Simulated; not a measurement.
## TiSeS monolayer, Janus: energy less the reference against strain, fitted and tested on a withheld row

System: TiSeS monolayer, Janus, 1 Ti, 1 S and 1 Se in the cell.

Method: DFT PBEsol, scalar-relativistic, plane waves, PAW; PAW set soft_1. Settings shared by all rows: cutoff 420 eV. The width is clamped, so the contraction across the strain that a free sheet shows is left out. The starting cell was built on a prototype and not taken from a measurement. The PAW files were made for PBE; the program adapts parts of them to the functional of the run, but their partial waves stay those of PBE, an approximation that was not tested in this session. Only the zone centre was solved, so an instability at another wavevector cannot show here.

Energies are extrapolated to zero smearing, and E0 is that at rest; the cell is clamped and the atoms are relaxed; all runs use 15×15×1 k points and Methfessel-Paxton smearing of 0.2 eV.

Computed values, one withheld:

| strain (%) | energy less the reference (meV/atom) |
| --- | --- |
| -3 | 6.58 |
| -2 | 2.87 |
| -1 | 0.70 |
| 0 | 0.00 |
| 1 | 0.68 |
| 2 | 2.70 |
| 3 | 6.06 |
| 4 | ? |
| 5 | 16.74 |

What energy less the reference should the row at strain = 4 % hold? Fit a suitable law to the other rows.

**Law.** Counted from rest, the energy starts with the square of the strain, and a cubic term holds the first anharmonic part. In symbols, E = c2 x² + c3 x³, x in %, with energy less the reference in meV/atom.

**Fit.** Least squares on 7 rows gives c2 = 0.70499 and c3 = -0.0073215.

| strain (%) | computed | fit | computed − fit |
| --- | --- | --- | --- |
| -3 | 6.58 | 6.543 | 0.037 |
| -2 | 2.87 | 2.879 | -0.009 |
| -1 | 0.70 | 0.712 | -0.012 |
| 1 | 0.68 | 0.698 | -0.018 |
| 2 | 2.70 | 2.761 | -0.061 |
| 3 | 6.06 | 6.147 | -0.087 |
| 5 | 16.74 | 16.710 | 0.030 |

The cubic term is negative, so stretching costs less than compression of the same size.

**Prediction.** At strain = 4 % the law predicts 10.811 meV/atom. The computed value is 10.75 meV/atom, 0.061 below the prediction. The row lies between fitted rows, so this is an interpolation. The miss is 1.4 times the rms residual of the fit, 0.045.

Wall times in the study that this comes from, which may hold more runs than are used here (PBEsol, TiSeS, 3 atoms, cutoff 420 eV), all on 8 threads of Intel Xeon Platinum 8581C at 2.10GHz (Emerald Rapids), shared host:

| run | k-mesh | runs | wall time |
| --- | --- | --- | --- |
| cell relaxation | 6×6×1 | 1 | 5.2 s |
| cell relaxation | 15×15×1 | 2 | 8.9 to 11 s each |
| DFPT phonons | 15×15×1 | 9 | 36 to 52 s each |
| relaxation of atoms | 15×15×1 | 8 | 18 to 22 s each |

[Hosts, paths, dates, database ids (printed as entryN), source tags and the programs' standing remarks are cut or masked in the printed files.]
